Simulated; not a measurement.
# 1T-BiSCl bilayer, AA: dipole of the cell against applied field, fitted and tested on a withheld row

System: 1T-BiSCl bilayer, AA, 2 Cl, 2 Bi and 2 S in the cell. Cell as run: a = 4.018, b = 4.018, c = 27.203 Å, angles 90.0, 90.0, 120.0°, 6 atoms. From the study “1T-BiSCl bilayer (AA) in a perpendicular field”.

Method: plane-wave DFT, PBE-D3(BJ), built-in PAW; response to a field along the normal, atoms held. The program's warnings: xc potential rough in thin density. Semilocal functionals give gaps that are too small, and excitons are not included. The field series itself is without spin-orbit coupling.

Computed values, one withheld:

| applied field (V/Å) | dipole of the cell (e·Å) |
| --- | --- |
| -0.05 | ? |
| 0 | 0.0460 |
| 0.05 | 0.0823 |
| 0.1 | 0.1184 |
| 0.2 | 0.1907 |
| 0.3 | 0.2630 |

**Question.** Choose a law, fit it, and give the withheld dipole of the cell (applied field = -0.05 V/Å).

**Law.** In a weak field the induced dipole is proportional to the field, so the points should lie on a straight line whose intercept is the permanent dipole. In symbols, p = c0 + c1 F, with dipole of the cell in e·Å.

**Fit.** Least squares on 5 rows: the means are 0.13 for F and 0.14008 for the value; the sums about the means are Sxx = 0.058 and Sxy = 0.041943. So c1 = Sxy/Sxx = 0.723155 and c0 = 0.14008 − c1 × 0.13 = 0.04607.

| applied field (V/Å) | computed | fit | computed − fit |
| --- | --- | --- | --- |
| 0 | 0.0460 | 0.04607 | -0.00007 |
| 0.05 | 0.0823 | 0.08223 | 0.00007 |
| 0.1 | 0.1184 | 0.11839 | 0.00001 |
| 0.2 | 0.1907 | 0.19070 | 0.00000 |
| 0.3 | 0.2630 | 0.26302 | -0.00002 |

The slope, 0.723 e Å²/V, is the response of the cell; times 14.40 eV Å it is a polarisability volume α of 10.4 Å³. Over the cell's area of 13.98 Å², 4πα/A = 9.36 Å, which in a slab model is d (1 − 1/ε).

**Prediction.** At applied field = -0.05 V/Å the law predicts 0.00991 e·Å. The computed value is 0.0098 e·Å, 0.00011 below the prediction. The row lies beyond the fitted rows, so this is an extrapolation. The miss is 2.4 times the rms residual of the fit, 0.00005.

Measured cost of this study's runs, whether or not they are used above (PBE-D3(BJ), BiSCl, 6 atoms, k-mesh 12×12×1, cutoff 420 eV), all on 4 threads of Intel Xeon Platinum 8488C (Sapphire Rapids), shared host:

| run | runs | wall time |
| --- | --- | --- |
| SCF, bands and DOS | 2 | 16 to 17 s each |
| SCF and bands | 4 | 9 to 9.6 s each |

[Hosts, paths, dates, database ids (printed as entryN), source tags and the programs' standing remarks are cut or masked in the printed files.]

[Maps of the electrostatic potential energy from the program leave out the sawtooth potential of an applied field or a dipole correction, so their vacuum need not be flat; planar profiles and work functions include it.]
